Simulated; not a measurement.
# From PBE to G0W0: MoSSe/MoSSe/MoSSe (multilayer of trigonal-prismatic sheets), part 2 of 2

Wanted: the gap of MoSSe/MoSSe/MoSSe (multilayer of trigonal-prismatic sheets) with a many-body correction, and the time that it takes.

PBE, then G0W0 on it, plane waves, PAW. Known limits of the many-body steps: finite bands, screening cutoff and k mesh; no spin-orbit coupling in G0W0; screening cutoff under 40 eV in some runs.

So far. Step 2 (Bands along the symmetry lines): Over mesh and path the gap is 0.231 eV, from k = Γ to k = (0.167, 0.167, 0.000). The least direct gap found is 0.422 eV, at k = (0.333, 0.333, 0.000). The program's warnings for this run: xc potential rough in thin density.

In doubt: masses and optical values from hybrid runs of this build are listed as unsure (in some of the runs), which bears on the screening that GW takes from such a start.

## Step 3: The quasiparticle correction

G0W0 replaces the xc potential by a self-energy built once from the orbitals of the start. Levels are corrected in the window of bands that the input names, at points of the mesh.

This step: G0W0 on PBE, plane waves, PAW; PAW set soft_1.

Contents of input.yaml:

```yaml
crystal:
  lattice:
    - [3.2134993904, 0.0, 0.0]
    - [-1.6067496952, 2.7829721071, 0.0]
    - [0.0, 0.0, 54.5]
  atoms:
    - { symbol: Mo, position: [0.3333333333, 0.6666666667, 0.3876923485] }
    - { symbol: S, position: [0.6666666667, 0.3333333333, 0.4158205254] }
    - { symbol: Se, position: [0.6666666667, 0.3333333333, 0.3563250647] }
    - { symbol: Mo, position: [0.6666666667, 0.3333333333, 0.5017292267] }
    - { symbol: S, position: [0.3333333333, 0.6666666667, 0.529844527] }
    - { symbol: Se, position: [0.3333333333, 0.6666666667, 0.4703934954] }
    - { symbol: Mo, position: [0.3333333333, 0.6666666667, 0.6155233242] }
    - { symbol: S, position: [0.6666666667, 0.3333333333, 0.6436749353] }
    - { symbol: Se, position: [0.6666666667, 0.3333333333, 0.5841645917] }
  periodic: [true, true, false]
kpoints:
  mp_grid: { grid: [9, 9, 1] }
hamiltonian:
  xc: pbe
  pseudopotentials: { kind: paw, paw: { folder: soft_1 } }
scf:
  occupations: { method: fixed }
  convergence: { dr2_threshold: 1.0e-10 }
gw:
  n_empty_bands: 648
  ecut_chi: 70.0
  qp_bands: [v3, c3]
  qp_kpoints: band_edges
  screening: { model: contour_deformation }
```

Run with:

```
$ dft run input.yaml --threads 2 --pin off --max-ram 73728MiB --backend cuda --events-out ev --progress --plain --runs-dir out --devices 1 --max-vram 13GiB
```

Numbers of over 12 decimals in the logs are rounded to 6 here.

What it wrote:

```text
GPUs: using 1 of 1 available (devices: 1).
[...]
GPU FFT provider: cuFFT
GPU libraries: cuBLAS 13.8.2, cuFFT 12.4.0, cuSOLVER 12.3.4
Crystal: 9 atoms, lattice volume = 487.398 Å³
Basis set: ecut = 420 eV, 9663 PW (Γ)
Bands: 65, of which v1, the nominal top of the filled ones, is band 54 counted from 1 (53 counted from 0)
Symmetry: 6 space group operations
[...]
k-points: 12 of 81 (time reversal used)
[...]
GPU buffer pool allocated for 216000 grid points (all kernels)
[...]
SCF iter   1: F=—  HF=-33992.072740 eV  |F-HF|=—  |Δ(HF+E_count)|=         —  Δρ=4.63e-2  dr2=1.63e1  ethr=3.10e-3  ⟨swp⟩=7.0  Hψ=3724  notcnv=0  defer=90
[...]
SCF iter  27: F=-33988.454184 eV  HF=-33988.454184 eV  |F-HF|=1.50e-9  |Δ(HF+E_count)|=  2.55e-10  Δρ=6.30e-8  dr2=7.84e-11  ethr=1.00e-12  ⟨swp⟩=18.1  Hψ=3781  notcnv=0
SCF 1 converged in 27 iterations: F = -33988.454184 eV  dr2 = 7.84e-11
[...]
NSCF: frozen V_eff on 12 k-points
the band table was solved once the SCF had ended and its energy, with any forces and stress, was formed, with the checks that follow a solve (4260 applications of the Hamiltonian). They found nothing against the state; the energy, forces and stress were not computed again (output.eigenvalues in the input reference)
[...]
G₀W₀ screening: q 1/12
[... further progress lines ...]
[...]
SCF converged after 27 iterations
Free energy (F): -33988.454184 eV
[...]
Internal energy: -33988.454184 eV  (E = F + TS)
E sigma→0 (E₀):  -33988.454184 eV
Fermi energy:    -4.814767 eV
[...]
--- Band table (eV; the first three rows and the last of 12) ---
  k-point 0: bands = [... 50 lower, -6.1231, -5.8162, -5.3682, -4.8148, -3.3931, -3.3931, -3.0347, -3.0347, ... 7 higher]
  k-point 1: bands = [... 50 lower, -6.2554, -5.8794, -5.4341, -5.0397, -3.7115, -3.5104, -3.3670, -3.0309, ... 7 higher]
  k-point 2: bands = [... 50 lower, -6.4559, -6.3757, -6.0361, -5.5377, -4.2995, -3.7859, -3.6976, -3.2418, ... 7 higher]
  k-point 11: bands = [... 50 lower, -7.1173, -6.2683, -5.6505, -4.9948, -4.5754, -3.9475, -3.5968, -3.2990, ... 7 higher]
  ° read free of the cell's end (the report's vacuum.weakly_bound_levels)
--- G₀W₀: contour deformation, 8 samples at zero and on the imaginary axis and 2 off it, 81 q-points, 648 empty bands' worth ---
  eigenvalues of the whole cell's RPA ε∞ on this k-mesh (on a slab, of 1 + 4πα/V) = 1.2940, 6.1980, 6.1980; static W/v taken at q = 0 is 0.297781
  bands read: the sum over 702 bands ends inside a degenerate multiplet in 1 slot, whose members it reads at an even weight; the widest, k=0: bands 702 to 703 (counted from 1) at 1/2 each
  gw.qp_kpoints: band_edges: 12 of 12 stored k-points solved, in 1 pass; an edge of the gap read off the rows below is read off those points alone
    ik  band        ε_KS         Σx   Σc(E_QP)       V_xc       Z   E_QP_lin       E_QP  E_QP is
     0    52     -5.8162   -18.6639     1.3401   -17.2852  0.7370    -5.8549    -5.8548  root
     0    53     -5.3682   -18.8069     1.0689   -17.7907  0.7300    -5.3155    -5.3155  root
     0    54     -4.8148   -19.2397     0.7999   -18.5555  0.7310    -4.6993    -4.6990  root
     0    55     -3.3931   -13.8770    -3.9887   -18.4975  0.7258    -2.7494    -2.7614  root
     0    56     -3.3931   -13.8770    -3.9887   -18.4975  0.7258    -2.7494    -2.7614  root
     0    57     -3.0347   -13.8958    -3.9453   -18.3826  0.7103    -2.4799    -2.4933  root
     1    52     -5.8794   -18.9848     1.2803   -17.7040  0.7388    -5.8799    -5.8799  root
     1    53     -5.4341   -18.6620     1.3832   -17.2574  0.7344    -5.4555    -5.4555  root
     1    54     -5.0397   -19.1565     0.9656   -18.2888  0.7273    -4.9419    -4.9417  root
     1    55     -3.7115   -13.5535    -3.8153   -17.9532  0.7331    -3.1169    -3.1271  root
     1    56     -3.5104   -13.9875    -4.0137   -18.6130  0.7243    -2.8871    -2.8987  root
     1    57     -3.3670   -14.0979    -3.9402   -18.6264  0.7146    -2.7667    -2.7788  root
     2    52     -6.3757   -18.6415     1.6656   -16.9197  0.7270    -6.4319    -6.4319  root
     2    53     -6.0361   -18.6649     1.6185   -16.9964  0.7324    -6.0861    -6.0860  root
     2    54     -5.5377   -19.0504     1.3481   -17.7543  0.7187    -5.4859    -5.4858  root
     2    55     -4.2995   -13.5693    -3.6978   -17.8324  0.7350    -3.7262    -3.7343  root
     2    56     -3.7859   -14.4396    -3.8069   -18.8431  0.7214    -3.1785    -3.1893  root
     2    57     -3.6976   -14.0643    -3.9455   -18.6297  0.7377    -3.0686    -3.0777  root
     3    52     -6.4666   -18.7216     1.7533   -16.9213  0.7235    -6.5136    -6.5136  root
     3    53     -6.0161   -19.2480     1.8273   -17.3579  0.7294    -6.0791    -6.0790  root
     3    54     -5.9143   -18.6856     1.4597   -17.2420  0.7160    -5.8983    -5.8983  root
     3    55     -4.1842   -14.1744    -3.9785   -18.7675  0.7263    -3.5585    -3.5697  root
     3    56     -4.0669   -15.3791    -3.9768   -20.0358  0.7200    -3.3731    -3.3870  root
     3    57     -3.5117   -14.3602    -4.0826   -19.0627  0.7287    -2.8820    -2.8918  root
     4    52     -6.3606   -18.0974     1.4212   -16.6303  0.7338    -6.4064    -6.4065  root
     4    53     -5.7047   -18.5990     1.8279   -16.6339  0.7372    -5.8421    -5.8418  root
     4    54     -5.7013   -18.0347     1.3864   -16.5839  0.7271    -5.7661    -5.7658  root
     4    55     -4.0778   -16.4617    -4.2888   -21.5232  0.7125    -3.2861    -3.3051  root
     4    56     -3.7735   -15.1114    -4.4365   -20.2265  0.7083    -3.0789    -3.0949  root
     4    57     -3.4511   -16.4537    -4.3035   -21.5192  0.7167    -2.6721    -2.6891  root
     5    52     -6.1193   -19.1051     1.4267   -17.7068  0.7290    -6.0910    -6.0909  root
     5    53     -5.7282   -18.6945     1.5712   -17.0578  0.7379    -5.7936    -5.7936  root
     5    54     -5.3399   -19.0957     1.3260   -17.8172  0.7210    -5.2925    -5.2924  root
     5    55     -4.2488   -13.5293    -3.6398   -17.7321  0.7363    -3.6782    -3.6859  root
     5    56     -3.8347   -14.0334    -3.9394   -18.6105  0.7377    -3.1874    -3.1971  root
     5    57     -3.6808   -14.2213    -3.8757   -18.6825  0.7219    -3.0845    -3.0954  root
     6    52     -6.3417   -19.0824     1.7170   -17.3448  0.7260    -6.3623    -6.3624  root
     6    53     -6.2064   -18.9287     1.7959   -17.0641  0.7294    -6.2752    -6.2752  root
     6    54     -5.6362   -19.3654     1.4667   -17.9459  0.7198    -5.5890    -5.5889  root
     6    55     -4.5205   -13.7297    -3.5936   -17.8827  0.7361    -3.9543    -3.9611  root
[...]
10    52     -6.5071   -18.9671     0.8288   -18.2473  0.7268    -6.3982    -6.3980  root
    10    53     -5.8856   -18.9440     0.8285   -18.2456  0.7314    -5.7559    -5.7554  root
    10    54     -5.2320   -18.9528     0.8091   -18.2610  0.7272    -5.1149    -5.1148  root
    10    55     -4.2944   -15.8111    -3.8534   -20.3476  0.7200    -3.5981    -3.6113  root
    10    56     -3.6950   -15.5507    -3.8989   -20.1133  0.7258    -3.0200    -3.0314  root
    10    57     -3.4123   -13.8833    -4.3492   -18.8813  0.7233    -2.7483    -2.7636  root
    11    52     -6.2683   -18.9921     0.5280   -18.6182  0.7279    -6.1146    -6.1142  root
    11    53     -5.6505   -18.9360     0.5232   -18.5862  0.7335    -5.4773    -5.4771  root
    11    54     -4.9948   -18.9586     0.5068   -18.6135  0.7282    -4.8335    -4.8332  root
    11    55     -4.5754   -16.1112    -3.6627   -20.4661  0.7231    -3.8717    -3.8833  root
    11    56     -3.9475   -16.1225    -3.6690   -20.4737  0.7273    -3.2555    -3.2653  root
    11    57     -3.5968   -12.7594    -4.1538   -17.5107  0.7373    -2.9898    -2.9993  root
```

Elapsed: 4.9 min, on 1 × NVIDIA H100 80GB HBM3 (shared by 6 runs) with 2 threads of AMD EPYC 7R13 (Zen 3), shared host; peak memory 3.8 GiB; 6.9 min of CPU time.

Numbers from this step:

- bands summed: 702
- plane waves in the screening matrix: 639
- q-points in the mesh: 81
- G0W0 gap over the corrected points: 0.7378 eV
- k of the valence top: 0, 0, 0
- k of the conduction bottom: 0.1111, 0.2222, 0
- starting gap on the mesh: 0.2393 eV
- Z at the valence top: 0.7310
- Z at the conduction bottom: 0.7361
- least direct G0W0 gap over the corrected points: 0.9499 eV

Over all 12 irreducible mesh points the G0W0 gap is 0.738 eV, from k = Γ to k = (0.111, 0.222, 0.000). The PBE gap of this run on the mesh is 0.239 eV. Other states bound it: the two that bound the G0W0 gap lie 0.294 eV apart in PBE, so state for state the correction is 0.738 − 0.294 = +0.444 eV, while gap against gap it is 0.738 − 0.239 = +0.499 eV. The start of this run differs from the step before in occupations. The program's warnings for this run: metallic iterate.

Labels follow the order of the start: v1 is the top filled band, c1 the lowest empty one; levels that stay degenerate share a row, the window can cut a multiplet, doubted levels are not marked in this list, bands outside the window were not corrected, and the list may be a part of the corrected levels. Levels before and after the correction, in eV, zero at the valence-band top of each column:

```csv
,conduction bottom,valence top
Kohn-Sham,0.24,0.00
G0W0,0.74,0.00
```

```csv
,level,occupation,energy (eV)
Kohn-Sham,Γ v3,2,-1.001
Kohn-Sham,Γ v2,2,-0.553
Kohn-Sham,Γ v1,2,0.000
Kohn-Sham,Γ c1-c2,0,1.422
Kohn-Sham,Γ c3,0,1.780
Kohn-Sham,(0.111 0.222 0) v3,2,-1.527
Kohn-Sham,(0.111 0.222 0) v2,2,-1.392
Kohn-Sham,(0.111 0.222 0) v1,2,-0.821
Kohn-Sham,(0.111 0.222 0) c1,0,0.294
Kohn-Sham,(0.111 0.222 0) c2,0,0.891
Kohn-Sham,(0.111 0.222 0) c3,0,0.929
G0W0,Γ v3,2,-1.156
G0W0,Γ v2,2,-0.616
G0W0,Γ v1,2,0.000
G0W0,Γ c1-c2,0,1.938
G0W0,Γ c3,0,2.206
G0W0,(0.111 0.222 0) v3,2,-1.663
G0W0,(0.111 0.222 0) v2,2,-1.576
G0W0,(0.111 0.222 0) v1,2,-0.890
G0W0,(0.111 0.222 0) c1,0,0.738
G0W0,(0.111 0.222 0) c2,0,1.412
G0W0,(0.111 0.222 0) c3,0,1.440
```

The parts of the quasiparticle energy for the two states that bound the G0W0 gap, in eV on the run's own scale (QP = start + Σx + Σc − Vxc, with Σc at the quasiparticle energy):

```csv
edge,k,band,start,Σx,Σc,Vxc,Z,QP
valence top,Γ,54,−4.815,−19.240,0.800,−18.555,0.731,−4.699
conduction bottom,"(0.111, 0.222, 0.000)",55,−4.521,−13.730,−3.594,−17.883,0.736,−3.961
```

## Step 4: Spin-orbit coupling in PBE

This run has two-component orbitals with spin-orbit coupling.

This step: DFT, PBE with spin-orbit coupling, plane waves, PAW; PAW set soft_1.

Edit input.yaml of step 3 so:

```diff
@@ -18,13 +18,19 @@
   mp_grid: { grid: [9, 9, 1] }
+  band_path:
+    path:
+      - [0.0, 0.0, 0.0]
+      - [0.5, 0.0, 0.0]
+      - [0.3333333333, 0.3333333333, 0.0]
+      - [0.1666666667, 0.1666666667, 0.0]
+    npoints: 1
 hamiltonian:
   xc: pbe
-  pseudopotentials: { kind: paw, paw: { folder: soft_1 } }
+  pseudopotentials: { kind: paw_fr, paw: { folder: soft_1 } }
 scf:
-  occupations: { method: fixed }
-  convergence: { dr2_threshold: 1.0e-10 }
-gw:
-  n_empty_bands: 648
-  ecut_chi: 70.0
-  qp_bands: [v3, c3]
-  qp_kpoints: band_edges
-  screening: { model: contour_deformation }
+  occupations: { method: fermi_dirac, width: 0.02 }
+  n_extra_bands: 14
+magnetization:
+  noncollinear: true
+  spin_orbit: true
+output:
+  eigenvalues: true
```

What it wrote:

```text
[...]
GPUs: using 1 of 1 available (devices: 1).
[...]
non-collinear run that drives no moment, with spin-orbit: no starting moment large enough to seed its density (crystal.atoms[].spin), no starting occupations that ask for one, no magnetisation constraint and no magnetic field, so the semilocal B_xc is pinned to zero
[...]
GPU FFT provider: cuFFT
GPU libraries: cuBLAS 13.8.2, cuFFT 12.4.0, cuSOLVER 12.3.4
Crystal: 9 atoms, lattice volume = 487.398 Å³
Basis set: ecut = 420 eV, 9663 PW (Γ)
Bands: 122, of which v1, the nominal top of the filled ones, is band 108 counted from 1 (107 counted from 0)
Symmetry: 6 space group operations + 6 with time reversal
[...]
k-points: 12 of 81 (time reversal used)
Projection manifold: j_resolved (fully-relativistic pseudo-atomic orbitals)
[...]
GPU buffer pool allocated for 216000 grid points (all kernels)
[...]
SCF iter   1: F=—  HF=-33996.096745 eV  |F-HF|=—  |Δ(HF+E_count)|=         —  Δρ=4.63e-2  dr2=1.63e1  dr2_m=0.00e0 (ungated)  ethr=3.10e-3  |M|=0.00e0 ∫|m|=0.00e0 μB  |m|>n=0.0e0 m-floor=0.0e0 τ_xc=0.0e0  β_m=0.30  ⟨swp⟩=11.8  Hψ=9558  notcnv=0
[...]
spin=Noncollinear: Resta preconditioning applied to the charge; magnetization (m_x, m_y, m_z) channels mix plain (no charge-response kernel on spin).
[...]
SCF 1 converged in 16 iterations: F = -33992.468383 eV  dr2 = 2.94e-8
[...]
SCF converged after 16 iterations
Magnetization: |M| = 0.0000 μB,  M = (+0.0000, +0.0000, +0.0000) μB
Absolute magnetization: 0.0000 μB (∫|m|)
  site 0: m = (+0.0000, +0.0000, +0.0000) μB, |m| = 0.0000 μB  (R = 0.99 Å)
  site 1: m = (+0.0000, +0.0000, +0.0000) μB, |m| = 0.0000 μB  (R = 0.99 Å)
  site 2: m = (+0.0000, +0.0000, +0.0000) μB, |m| = 0.0000 μB  (R = 1.04 Å)
  site 3: m = (+0.0000, +0.0000, +0.0000) μB, |m| = 0.0000 μB  (R = 0.99 Å)
  site 4: m = (+0.0000, +0.0000, +0.0000) μB, |m| = 0.0000 μB  (R = 0.99 Å)
  site 5: m = (+0.0000, +0.0000, +0.0000) μB, |m| = 0.0000 μB  (R = 1.04 Å)
  site 6: m = (+0.0000, +0.0000, +0.0000) μB, |m| = 0.0000 μB  (R = 0.99 Å)
  site 7: m = (+0.0000, +0.0000, +0.0000) μB, |m| = 0.0000 μB  (R = 0.99 Å)
  site 8: m = (+0.0000, +0.0000, +0.0000) μB, |m| = 0.0000 μB  (R = 1.04 Å)
Free energy (F): -33992.468383 eV
[...]
Internal energy: -33992.468345 eV  (E = F + TS)
E sigma→0 (E₀):  -33992.468364 eV
Entropy (-TS):   -0.000038 eV (-0.004 meV/atom)
Fermi energy:    -4.700607 eV
[...]
--- Band table (eV; the first three rows and the last of 12) ---
  k-point 0: bands = [... 104 lower, -5.3619, -5.3619, -4.8052, -4.8052, -3.4413, -3.4413, -3.3556, -3.3556, ... 10 higher]
  k-point 1: bands = [... 104 lower, -5.4330, -5.4315, -5.0324, -5.0298, -3.7312, -3.7186, -3.5156, -3.5013, ... 10 higher]
  k-point 2: bands = [... 104 lower, -6.0316, -6.0198, -5.5418, -5.5247, -4.3117, -4.2802, -3.7924, -3.7855, ... 10 higher]
  k-point 11: bands = [... 104 lower, -5.7265, -5.5667, -5.0725, -4.9099, -4.5811, -4.5680, -3.9537, -3.9430, ... 10 higher]
  ° read free of the cell's end (the report's vacuum.weakly_bound_levels)
```

Wall time 16 s (1 × NVIDIA H100 80GB HBM3 (shared by 6 runs) with 2 threads); peak memory 1.2 GiB; 21 s of CPU time.

This step gave:

* gap: 0.2146 eV
* valence top at: Γ
* conduction bottom at: k = (0.167, 0.167, 0.000)
* least direct gap: 0.3288 eV
* cell height: 54.5 Å
* thickness between outer atoms: 15.66 Å
* ionisation potential (top face): 5.825 eV
* electron affinity (top face): 5.610 eV

Over mesh and listed points the gap is 0.215 eV, from k = Γ to k = (0.167, 0.167, 0.000). The least direct gap found is 0.329 eV, at k = (0.333, 0.333, 0.000). PBE+SOC against PBE: 0.215 − 0.231 = −0.016 eV, with the same mesh, set of files (read in its fully relativistic form for the spin-orbit run) and cutoff, and both edges at the same k points. The spin-orbit run sees mesh and listed points alone, so its gap is an upper bound: the coupling can move an edge off these points, the more so as this crystal has no centre of inversion, and the change over the zone, its sign included where it is small, is not known.

## Step 5: The runs together

Each gap is the least one over the points named; times are wall times on shared hosts, not benchmarks. A G0W0 time includes the run's own self-consistent start. Runs with listed points see these and the mesh alone, so an edge that moves elsewhere is missed. Rows marked * are further runs, not shown as steps, whose inputs differ from the G0W0 step on the same start in the columns given; solver thresholds can differ too.

```csv
level,mesh,"files, cutoff","bands summed, screening",points,gap (eV),valence top,conduction bottom,least direct gap (eV),time
PBE,9×9×1,"soft_1 PAW, 420 eV",-,mesh and path,0.231,Γ,"(0.167, 0.167, 0.000)",0.422,8.8 s
PBE+SOC,9×9×1,"soft_1 PAW, 420 eV",-,mesh and listed points,0.215,Γ,"(0.167, 0.167, 0.000)",0.329,16 s
G0W0@PBE*,9×9×1,"soft_1 PAW, 420 eV","313, 38 eV",all 12 irreducible mesh points,0.692,Γ,"(0.111, 0.222, 0.000)",0.964,55 s
G0W0@PBE,9×9×1,"soft_1 PAW, 420 eV","702, 70 eV",all 12 irreducible mesh points,0.738,Γ,"(0.111, 0.222, 0.000)",0.950,4.9 min
```

## Step 6: Summary of results

* PBE gap over mesh and path: 0.231 eV, from k = Γ to k = (0.167, 0.167, 0.000)
* G0W0@PBE gap over all 12 irreducible mesh points: 0.738 eV, from k = Γ to k = (0.111, 0.222, 0.000)
* PBE+SOC gap over mesh and listed points: 0.215 eV
* GW settings: 9×9×1 mesh, 648 empty bands, screening to 70 eV, PAW set soft_1 files
* known limits: finite bands, screening cutoff and k mesh; no spin-orbit coupling in G0W0; screening cutoff under 40 eV in some runs

In words: Over all 12 irreducible mesh points the G0W0 gap is 0.738 eV, from k = Γ to k = (0.111, 0.222, 0.000). The PBE gap of this run on the mesh is 0.239 eV. Other states bound it: the two that bound the G0W0 gap lie 0.294 eV apart in PBE, so state for state the correction is 0.738 − 0.294 = +0.444 eV, while gap against gap it is 0.738 − 0.239 = +0.499 eV. The valence state moves by −4.699 − (−4.815) = +0.116 eV and the conduction state by −3.961 − (−4.521) = +0.560 eV, on the run's own scale; with 313 bands the edge states move by +0.471 and +0.869 eV, so the split between the edges depends on the bands and cutoff. Over mesh and path, PBE puts the conduction bottom at k = (0.167, 0.167, 0.000), where no G0W0 correction was computed. The G0W0 gap over the whole zone is therefore not known from this run; at its settings it can only be equal to or under the 0.738 eV found, and no correction is carried over from another point. For the start itself the gap is 0.231 eV over mesh and path and 0.239 eV on the mesh of the G0W0 run, in runs that differ in occupations. From 313 bands and 38 eV to 702 bands and 70 eV the gap moves by 0.738 − 0.692 = +0.046 eV; bands and screening cutoff rise together, so their parts are not told apart. Two runs can't test a law of convergence, so the limit is not known. G0W0 on other starts in this series, not shown as steps and not all at these settings: 0.820 eV on HSE06 (9×9×1, soft_1 PAW, 355 bands, 42 eV). PBE+SOC against PBE: 0.215 − 0.231 = −0.016 eV, with the same mesh, set of files (read in its fully relativistic form for the spin-orbit run) and cutoff, and both edges at the same k points. The spin-orbit run sees mesh and listed points alone, so its gap is an upper bound: the coupling can move an edge off these points, the more so as this crystal has no centre of inversion, and the change over the zone, its sign included where it is small, is not known. What spin-orbit coupling does to the G0W0 levels was not computed, so no sum with the G0W0 gap is formed. For the G0W0 step: the program's warnings for this run: metallic iterate. For the further run with 313 bands on the 9×9×1 mesh, the program warns: metallic iterate. The G0W0 runs are scalar-relativistic. No pair of G0W0 runs that differ in the mesh alone is shown (9×9×1 is a supercell whose nearest images lie 29 Å apart), so the error from the mesh is not known here. G0W0 is shown with one set of atomic data (soft_1 PAW), so the error from the files is not known here. A screening cutoff under 40 eV is crude: G0W0@PBE with 313 bands at 38 eV.

[Paths, hosts, dates, memory and timing lines, banners, echoed tables and standing remarks are left out of the program output.]

[Logs are printed without paths, hosts, clocks, repeated set-up lines and the standing remarks that a program may print on its own settings, such as how far it seeks lower states.]

[Runs of the session that timed out or met a known fault of the program may be left out.]

[Cells called generated may have been cut or substituted from an entry of the Crystallography Open Database or the Materials Project.]

[Hosts, paths, dates, database ids (printed as entryN), source tags and the programs' standing remarks are cut or masked in the printed files.]
